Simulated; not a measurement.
# (AlAs)2(MgSe)2 [001] superlattice, started as zinc blende: phonon inputs changed, part 2 of 2

Aim: a phonon run on (AlAs)2(MgSe)2 [001] superlattice, started as zinc blende at the usual settings, then tests of other inputs against it.

DFT LDA, scalar-relativistic, plane waves, PAW.

So far: Starting point; Modes at Γ.

The structure was built from a prototype and need not be the compound's stable phase.

## 2. Modes at Γ (continued)

Without the LO-TO term. Patterns of degenerate modes are one choice out of their space. Modes at Γ, with each element's share of the kinetic energy:

| mode | frequency (cm⁻¹) | symmetry | Al % | As % | Mg % | Se % |
| --- | --- | --- | --- | --- | --- | --- |
| 1 | 0.0 | acoustic | 13 | 37 | 12 | 38 |
| 2 | 0.0 | acoustic | 13 | 37 | 12 | 38 |
| 3 | 0.0 | acoustic | 13 | 37 | 12 | 38 |
| 4 | 52.5 | B1 | 3 | 7 | 22 | 67 |
| 5 | 61.9 | B2 | 8 | 18 | 18 | 57 |
| 6 | 66.2 | B2 | 7 | 59 | 18 | 16 |
| 7 | 67.0 | B1 | 12 | 35 | 15 | 38 |
| 8 | 84.0 | B2 | 29 | 33 | 1 | 37 |
| 9 | 89.2 | B1 | 25 | 68 | 3 | 4 |
| 10 | 124.3 | A1 | 8 | 33 | 8 | 52 |
| 11 | 128.6 | A1 | 8 | 36 | 8 | 48 |
| 12 | 189.6 | A1 | 1 | 61 | 0 | 38 |
| 13 | 233.3 | B1 | 0 | 0 | 76 | 24 |
| 14 | 245.3 | B1 | 0 | 0 | 72 | 27 |
| 15 | 246.6 | B2 | 72 | 0 | 0 | 28 |
| 16 | 290.5 | B2 | 69 | 29 | 1 | 0 |
| 17 | 298.6 | A1 | 5 | 7 | 73 | 15 |
| 18 | 312.4 | B2 | 0 | 16 | 76 | 8 |
| 19 | 318.5 | B2 | 1 | 9 | 75 | 15 |
| 20 | 332.9 | A1 | 2 | 3 | 92 | 3 |
| 21 | 363.1 | B1 | 74 | 26 | 0 | 0 |
| 22 | 367.7 | A1 | 73 | 17 | 8 | 2 |
| 23 | 375.7 | A1 | 89 | 7 | 0 | 3 |
| 24 | 378.7 | B1 | 73 | 27 | 0 | 0 |

Displacements in mode 4 (52.5 cm⁻¹), the largest set to 1:
```
Al1 -0.33 -0.33  0.00
Al2 -0.23 -0.23  0.00
As3 -0.31 -0.31  0.00
As4 -0.19 -0.19  0.00
Mg5  1.00  1.00  0.00
Mg6 -0.48 -0.48  0.00
Se7  0.97  0.97  0.00
Se8 -0.47 -0.47  0.00
```

Displacements in mode 9 (89.2 cm⁻¹), the largest set to 1:
```
Al1  1.00  1.00  0.00
Al2 -0.64 -0.64  0.00
As3  0.95  0.95  0.00
As4 -0.69 -0.69  0.00
Mg5  0.04  0.04  0.00
Mg6 -0.41 -0.41  0.00
Se7  0.02  0.02  0.00
Se8 -0.28 -0.28  0.00
```

Before it was imposed, the acoustic sum rule was missed by 5.1e-5 eV/Å² and the charge sum rule by 0.024 e. Small misses are needed for a sound result but don't prove that mesh and cutoff are converged. The lowest optical mode is real, 52.5 cm⁻¹.

The log warns of the k mesh: “the force constants stand on the 8×8×4 k-mesh, whose period is 9.91 times the interband length at k = (0.0000, 0.0000, 0.0000), direct gap 0.690 eV, under 14: take them and everything formed from them as unconverged”.

## 3. Test: a typed displacement of 0.0005 Å

The change under test: a typed displacement of 0.0005 Å. A short step drowns in force noise and a long one picks up anharmonic terms. Against the base run the input also has finite displacements, to which this key belongs, in place of linear response, in the unit cell, no field response and no Raman tensors.

input.yaml reads:

```yaml
crystal:
  lattice:
    - [2.8435487161, 2.8435487161, 0.0]
    - [-2.8900090882, 2.8900090882, 0.0]
    - [0.0, 0.0, 11.6294970999]
  atoms:
    - { symbol: Al, position: [0.0, 0.0, 0.0118009447] }
    - { symbol: Al, position: [0.5, 0.5, 0.2486696233] }
    - { symbol: As, position: [0.5, 0.0, 0.1245633128] }
    - { symbol: As, position: [0.0, 0.5, 0.3609339904] }
    - { symbol: Mg, position: [0.0, 0.0, 0.4879186837] }
    - { symbol: Mg, position: [0.5, 0.5, 0.749348789] }
    - { symbol: Se, position: [0.5, 0.0, 0.6280858711] }
    - { symbol: Se, position: [0.0, 0.5, 0.888678785] }
kpoints:
  mp_grid: { grid: [8, 8, 4] }
hamiltonian:
  xc: lda
scf:
  occupations: { method: fixed }
output:
  eigenvalues: true
phonons:
  method: fd
  supercell: [1, 1, 1]
  amplitude: 0.0005
```

On the command line:

```
> dft run input.yaml --threads 4 --pin off --max-ram 14336MiB --backend cpu --events-out ev --progress --plain --runs-dir out
```

Numbers of over 12 decimals in the logs are rounded to 6 here.

Log:

```text
[...]
Crystal: 8 atoms, lattice volume = 191.140 Å³
Basis set: ecut = 420 eV, 3751 PW (Γ)
Bands: 53, of which v1, the nominal top of the filled ones, is band 44 counted from 1 (43 counted from 0)
Symmetry: 4 space group operations
k-points: 75 of 256 (time reversal used)
[...]
SCF iter   1: F=—  HF=-25148.930669 eV  |F-HF|=—  |Δ(HF+E_count)|=         —  Δρ=4.98e-3  dr2=3.47e-2  ethr=1.77e-3  ⟨swp⟩=4.8  Hψ=12267  notcnv=0  defer=497
[...]
SCF iter  12: F=-25148.918172 eV  HF=-25148.918172 eV  |F-HF|=3.64e-12  |Δ(HF+E_count)|=  3.64e-12  Δρ=2.62e-8  dr2=2.35e-12  ethr=1.00e-12  ⟨swp⟩=12.7  Hψ=22919  notcnv=0
SCF 1 converged in 12 iterations: F = -25148.918172 eV  dr2 = 2.35e-12
[...]
Symmetry: 1 space group operations
k-points: 132 of 256 (time reversal used)
[...]
iter 1 solved again at ethr=2.31e-10 eV; its pass at ethr=3.10e-3 eV (dr2=2.03e-7 eV) is discarded
[...]
SCF iter   8: F=-25148.918171 eV  HF=-25148.918171 eV  |F-HF|=7.28e-12  |Δ(HF+E_count)|=  3.64e-12  Δρ=3.36e-9  dr2=3.35e-14  ethr=1.00e-12  ⟨swp⟩=4.1  Hψ=24512  notcnv=0
SCF 2 converged in 8 iterations: F = -25148.918171 eV  dr2 = 3.35e-14
[...]
SCF iter   4: F=-25148.918171 eV  HF=-25148.918171 eV  |F-HF|=1.09e-11  |Δ(HF+E_count)|=  7.28e-12  Δρ=2.53e-9  dr2=2.29e-14  ethr=1.00e-12  ⟨swp⟩=3.1  Hψ=26134  notcnv=0
SCF 3 converged in 4 iterations: F = -25148.918171 eV  dr2 = 2.29e-14
[...]
SCF iter   8: F=-25148.918171 eV  HF=-25148.918171 eV  |F-HF|=0.00e0  |Δ(HF+E_count)|=  3.64e-12  Δρ=2.66e-9  dr2=3.32e-14  ethr=1.00e-12  ⟨swp⟩=4.4  Hψ=24336  notcnv=0
SCF 4 converged in 8 iterations: F = -25148.918171 eV  dr2 = 3.32e-14
[...]
SCF iter   4: F=-25148.918171 eV  HF=-25148.918171 eV  |F-HF|=7.28e-12  |Δ(HF+E_count)|=    0.00e0  Δρ=3.74e-9  dr2=2.73e-14  ethr=1.00e-12  ⟨swp⟩=3.2  Hψ=26557  notcnv=0
SCF 5 converged in 4 iterations: F = -25148.918171 eV  dr2 = 2.73e-14
[...]
SCF iter   8: F=-25148.918171 eV  HF=-25148.918171 eV  |F-HF|=0.00e0  |Δ(HF+E_count)|=    0.00e0  Δρ=4.78e-9  dr2=5.05e-14  ethr=1.00e-12  ⟨swp⟩=5.1  Hψ=25807  notcnv=0
SCF 6 converged in 8 iterations: F = -25148.918171 eV  dr2 = 5.05e-14
[...]
SCF iter   4: F=-25148.918171 eV  HF=-25148.918171 eV  |F-HF|=0.00e0  |Δ(HF+E_count)|=    0.00e0  Δρ=3.51e-9  dr2=2.48e-14  ethr=1.00e-12  ⟨swp⟩=3.0  Hψ=25468  notcnv=0
SCF 7 converged in 4 iterations: F = -25148.918171 eV  dr2 = 2.48e-14
[...]
SCF iter   8: F=-25148.918171 eV  HF=-25148.918171 eV  |F-HF|=0.00e0  |Δ(HF+E_count)|=  7.28e-12  Δρ=2.34e-9  dr2=1.53e-14  ethr=1.00e-12  ⟨swp⟩=4.5  Hψ=22703  notcnv=0
SCF 8 converged in 8 iterations: F = -25148.918171 eV  dr2 = 1.53e-14
[...]
SCF iter   4: F=-25148.918171 eV  HF=-25148.918171 eV  |F-HF|=3.64e-12  |Δ(HF+E_count)|=    0.00e0  Δρ=4.51e-9  dr2=2.83e-14  ethr=1.00e-12  ⟨swp⟩=4.5  Hψ=24231  notcnv=0
SCF 9 converged in 4 iterations: F = -25148.918171 eV  dr2 = 2.83e-14
[...]
SCF iter   8: F=-25148.918170 eV  HF=-25148.918170 eV  |F-HF|=7.28e-12  |Δ(HF+E_count)|=    0.00e0  Δρ=3.07e-9  dr2=2.17e-14  ethr=1.00e-12  ⟨swp⟩=4.4  Hψ=24808  notcnv=0
SCF 10 converged in 8 iterations: F = -25148.918170 eV  dr2 = 2.17e-14
[...]
SCF iter   4: F=-25148.918171 eV  HF=-25148.918171 eV  |F-HF|=3.64e-12  |Δ(HF+E_count)|=  7.28e-12  Δρ=3.56e-9  dr2=2.62e-14  ethr=1.00e-12  ⟨swp⟩=3.2  Hψ=26165  notcnv=0
SCF 11 converged in 4 iterations: F = -25148.918171 eV  dr2 = 2.62e-14
[...]
SCF iter   7: F=-25148.918171 eV  HF=-25148.918171 eV  |F-HF|=3.64e-12  |Δ(HF+E_count)|=  3.64e-12  Δρ=1.02e-8  dr2=2.28e-13  ethr=1.00e-12  ⟨swp⟩=4.2  Hψ=31792  notcnv=0
SCF 12 converged in 7 iterations: F = -25148.918171 eV  dr2 = 2.28e-13
[...]
SCF iter   4: F=-25148.918171 eV  HF=-25148.918171 eV  |F-HF|=0.00e0  |Δ(HF+E_count)|=    0.00e0  Δρ=4.51e-9  dr2=2.61e-14  ethr=1.00e-12  ⟨swp⟩=4.9  Hψ=24444  notcnv=0
SCF 13 converged in 4 iterations: F = -25148.918171 eV  dr2 = 2.61e-14
[...]
SCF iter   8: F=-25148.918171 eV  HF=-25148.918171 eV  |F-HF|=0.00e0  |Δ(HF+E_count)|=  3.64e-12  Δρ=3.73e-9  dr2=4.21e-14  ethr=1.00e-12  ⟨swp⟩=5.0  Hψ=25588  notcnv=0
SCF 14 converged in 8 iterations: F = -25148.918171 eV  dr2 = 4.21e-14
[...]
SCF iter   4: F=-25148.918171 eV  HF=-25148.918171 eV  |F-HF|=7.28e-12  |Δ(HF+E_count)|=    0.00e0  Δρ=2.57e-9  dr2=1.99e-14  ethr=1.00e-12  ⟨swp⟩=3.3  Hψ=26179  notcnv=0
SCF 15 converged in 4 iterations: F = -25148.918171 eV  dr2 = 1.99e-14
[...]
SCF iter   8: F=-25148.918171 eV  HF=-25148.918171 eV  |F-HF|=0.00e0  |Δ(HF+E_count)|=  7.28e-12  Δρ=4.02e-9  dr2=5.48e-14  ethr=1.00e-12  ⟨swp⟩=5.0  Hψ=25122  notcnv=0
SCF 16 converged in 8 iterations: F = -25148.918171 eV  dr2 = 5.48e-14
[...]
SCF iter   4: F=-25148.918171 eV  HF=-25148.918171 eV  |F-HF|=0.00e0  |Δ(HF+E_count)|=    0.00e0  Δρ=3.81e-9  dr2=2.78e-14  ethr=1.00e-12  ⟨swp⟩=4.8  Hψ=24387  notcnv=0
SCF 17 converged in 4 iterations: F = -25148.918171 eV  dr2 = 2.78e-14
SCF converged after 12 iterations
Free energy (F): -25148.918172 eV
[...]
Internal energy: -25148.918172 eV  (E = F + TS)
E sigma→0 (E₀):  -25148.918172 eV
Fermi energy:    6.399394 eV
[...]
--- Forces (eV/Å), atoms counted from 1 ---
  atom   1  Al     0.00000000    -0.00000000    -0.00001685
  atom   2  Al     0.00000000     0.00000000     0.00034890
  atom   3  As    -0.00000000     0.00000000    -0.00021113
  atom   4  As    -0.00000000     0.00000000    -0.00029705
  atom   5  Mg     0.00000000     0.00000000     0.00006311
  atom   6  Mg     0.00000000    -0.00000000     0.00005390
  atom   7  Se    -0.00000000     0.00000000    -0.00004278
  atom   8  Se    -0.00000000    -0.00000000     0.00009024
  max |Σ_I F_I| component: 1.17e-5 eV/Å
--- Band table (eV; the first three rows and the last of 75) ---
  k-point 0: bands = [... 40 lower, 4.3903, 5.3168, 5.4643, 6.1950, 6.8854, 7.3780, 8.0200, 8.9225, ... 5 higher]
  k-point 1: bands = [... 40 lower, 4.5044, 4.9466, 5.4322, 6.1749, 7.0474, 7.6320, 8.0475, 8.6396, ... 5 higher]
  k-point 2: bands = [... 40 lower, 4.5120, 4.5839, 5.3971, 6.1546, 7.1399, 7.8789, 8.2019, 8.5854, ... 5 higher]
  k-point 74: bands = [... 40 lower, 3.3181, 3.4954, 4.1436, 4.3333, 8.0126, 8.1542, 8.5374, 8.8171, ... 5 higher]
--- Phonons: 16 displaced members + reference (amplitude 0.0005 Å, Σ member SCF iterations 95) ---
  symmetry images taken by strict's conditions (phonons.symmetry_images: auto; settled by no image being taken that strict refuses)
  ASR residual: 4.913e-4 → 0.000e0 eV/Å²; symmetrization residual: 9.122e-5 eV/Å²
  largest component of a force at the reference: 3.5e-4 eV/Å
[...]
density of states and harmonic sums: on the 15×15×6 q-mesh, interpolated from the force constants of a 1×1×1 supercell (no non-analytic term)
  largest difference from the sums on the solved wave vectors: F 2.93e-1 eV, S 5.51e-4 and C_V 2.58e-4 eV/K
  zero-point energy: 0.315434 eV/cell   skipped modes (ω ≤ 0): 3   left out of the sums: 9.26e-5 of the cell's modes: C_V's classical limit lies that fraction below 3 k_B per atom; for a crystal, a wire or a layer, F and S can be off by more, and a phonons.interpolated_qmesh denser along its periods is the remedy for the sampling
```

The job ended after 3.1 min (4 threads of Intel Xeon Platinum 8559C (Emerald Rapids), shared host; peak memory 1.4 GiB).

Numbers from this step:

```
sum-rule residual before enforcement : 4.91e-4 eV/Å²
lowest optical zone-centre mode      : 52.49 cm⁻¹
```

Without the LO-TO term. Patterns of degenerate modes are one choice out of their space. Modes at Γ, with each element's share of the kinetic energy:

(Unchanged from step 2.)

With finite displacements and a typed displacement of 0.0005 Å in place of linear response, the modes at Γ move by less than 0.1 cm⁻¹.

## 4. Summary of results

| Quantity | Value |
| --- | --- |
| highest optical mode at the zone centre (no LO-TO term), base | 379 cm⁻¹ |
| lowest optical zone-centre mode, base | 52.5 cm⁻¹ |
| highest optical mode at the zone centre (no LO-TO term), a typed displacement of 0.0005 Å | 379 cm⁻¹ |
| lowest optical zone-centre mode, a typed displacement of 0.0005 Å | 52.5 cm⁻¹ |

**Reading.** With finite displacements and a typed displacement of 0.0005 Å in place of linear response, the modes at Γ move by less than 0.1 cm⁻¹. With the field response the log warns that the k mesh is coarse for the force constants too, so the frequencies may not be converged. The starting cell was built on a prototype and not taken from a measurement, so the phase need not exist. These are harmonic frequencies at zero temperature: anharmonic shifts, linewidths and thermal expansion are left out.

[Logs are printed without paths, hosts, clocks, repeated set-up lines and the standing remarks that a program may print on its own settings, such as how far it seeks lower states.]

[Hosts, paths, dates, database ids (printed as entryN), source tags and the programs' standing remarks are cut or masked in the printed files.]
